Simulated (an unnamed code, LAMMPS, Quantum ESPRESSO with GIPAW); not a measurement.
# A simulated 17O 3Q-MAS spectrum of P8B4Na6O29

The model is a borophosphate glass of 47 atoms, P8B4Na6O29, relaxed by DFT; shifts by GIPAW (PBE, against liquid water), field gradients by PAW. The triple-quantum MAS spectrum is simulated at 16.4 T (94.7 MHz, spin 5/2), sheared, with both axes in ppm so that δ_F1 = δ_iso − (10/17) δ_QIS and the centre of gravity δ_F2 = δ_iso + δ_QIS.

```
ridge  atoms  δ_F1 (ppm)  δ_F2 (ppm)
    1      1      156.09       72.23
    2      1      150.76       64.64
    3      1      148.31       71.94
    4      1      136.93       33.15
    5      1      128.10       59.45
    6      1      126.87       60.80
    7      1      122.20       47.64
    8      1      121.17       57.43
    9      1      118.42       42.83
   10      1      117.60       39.60
   11      1      115.49       34.67
   12      1      113.52       48.64
   13      1      112.65       36.12
   14      1      112.64       33.95
   15      1      111.91       82.07
   16      1      111.71       26.21
   17      1      109.44       28.60
   18      1      109.36       34.54
   19      1      109.29       33.09
   20      1      106.72       73.70
   21      1      101.37       68.93
   22      1      101.22       68.93
   23      1       98.06       66.09
   24      1       94.31       63.39
   25      1       93.14       58.27
   26      1       92.31       61.03
   27      1       89.50       61.00
   28      1       87.86       53.56
   29      1       82.46       16.89
```

Q: What are the isotropic shift and the quadrupolar product behind each ridge?

δ_iso = (17 δ_F1 + 10 δ_F2) / 27 and δ_QIS = (17/27)(δ_F2 − δ_F1) = −6000 (P_Q/ν0)² ppm, with P_Q = |C_Q| (1 + η²/3)^½.

| ridge | δ_iso (ppm) | P_Q (MHz) | surroundings in the model | mean bond (Å) | bridge angle (°) |
| --- | --- | --- | --- | --- | --- |
| 1 | 125.0 | 8.88 | bridging P-O-P | 1.645 | 130 |
| 2 | 118.9 | 9.00 | bridging P-O-P | 1.639 | 134 |
| 3 | 120.0 | 8.48 | bridging P-O-P | 1.639 | 127 |
| 4 | 98.5 | 9.88 | bridging P-O-P | 1.641 | 153 |
| 5 | 102.7 | 8.04 | bridging B-O-P | 1.556 | 121 |
| 6 | 102.4 | 7.88 | bridging B-O-P | 1.547 | 122 |
| 7 | 94.6 | 8.38 | bridging B-O-P | 1.515 | 134 |
| 8 | 97.6 | 7.74 | bridging B-O-P | 1.556 | 119 |
| 9 | 90.4 | 8.43 | bridging B-O-P | 1.507 | 138 |
| 10 | 88.7 | 8.57 | bridging B-O-P | 1.534 | 128 |
| 11 | 85.6 | 8.72 | bridging B-O-P | 1.532 | 149 |
| 12 | 89.5 | 7.81 | bridging B-O-P | 1.527 | 130 |
| 13 | 84.3 | 8.49 | bridging B-O-P | 1.513 | 137 |
| 14 | 83.5 | 8.61 | bridging B-O-P | 1.530 | 138 |
| 15 | 100.9 | 5.30 | non-bridging P-O | 1.484 | - |
| 16 | 80.0 | 8.97 | bridging B-O-P | 1.513 | 143 |
| 17 | 79.5 | 8.72 | bridging B-O-P | 1.517 | 146 |
| 18 | 81.7 | 8.39 | bridging B-O-P | 1.537 | 133 |
| 19 | 81.1 | 8.47 | bridging B-O-P | 1.513 | 140 |
| 20 | 94.5 | 5.57 | non-bridging P-O | 1.503 | - |
| 21 | 89.4 | 5.53 | non-bridging P-O | 1.491 | - |
| 22 | 89.3 | 5.51 | non-bridging P-O | 1.493 | - |
| 23 | 86.2 | 5.48 | non-bridging P-O | 1.501 | - |
| 24 | 82.9 | 5.39 | non-bridging P-O | 1.496 | - |
| 25 | 80.2 | 5.73 | non-bridging P-O | 1.497 | - |
| 26 | 80.7 | 5.43 | non-bridging P-O | 1.486 | - |
| 27 | 78.9 | 5.18 | non-bridging P-O | 1.494 | - |
| 28 | 75.2 | 5.68 | non-bridging P-O | 1.507 | - |
| 29 | 58.2 | 7.86 | bridging B-O-B | 1.420 | 134 |

The last columns come from the model and can't be read from the spectrum alone. Sites with P_Q over about 8 MHz are hard to excite and would be weak in a measured spectrum. By surroundings the 17O shifts are bridging P-O-P: 98.5 to 125.0; bridging B-O-P: 79.5 to 102.7; non-bridging P-O: 75.2 to 100.9; bridging B-O-B: 58.2 ppm. Over the 14 sites of class bridging B-O-P, δ_iso falls with the mean bridging angle, by 0.70 ppm for each degree (correlation -0.81). A cell this small, quenched at 10 K/ps, samples local units but gives no reliable shares of them. In tests on four oxide crystals this set-up gave field gradients 4 to 9 % above those of a second PAW code at oxygen, and 6 % below at Al in corundum. The response used a single k-point, (¼, ¼, ¼). In tests on three oxide cells of about 25 atoms that left errors of 1 to 3.5 ppm on Si and Al, under 1 ppm on B, Li and H and 5 to 12 ppm on O (r.m.s., against a shifted 2×2×2 mesh); other nuclei were not tested. Spans missed by up to 10 ppm on Si and Al and by tens of ppm on O, so none are given for anions. The reference line of 17O has a scatter of 5.0 ppm.

Measured cost of this study's runs, whether or not they are used above (PBE, Na6B4P8O29, 47 atoms), on shared hosts:

| program | run | k-mesh | cutoff | hardware | wall time |
| --- | --- | --- | --- | --- | --- |
| unnamed code | SCF and fields at the nuclei | 2×2×2 | 420 eV | 4 threads of Arm Neoverse V1 | 37 s |

Each time is that of one step. Some steps read the files of earlier runs, which need not all be listed here.

[Logs are printed without paths, hosts, clocks, repeated set-up lines and the standing remarks that a program may print on its own settings, such as how far it seeks lower states.]

[Hosts, paths, dates, database ids (printed as entryN), source tags and the programs' standing remarks are cut or masked in the printed files.]

[Where a shifted k mesh is named, it is that of the shielding runs; field gradients and relaxations by the unnamed code can have run on the unshifted mesh.]

[This study's Quantum ESPRESSO runs used a patched development version (8.0dev).]
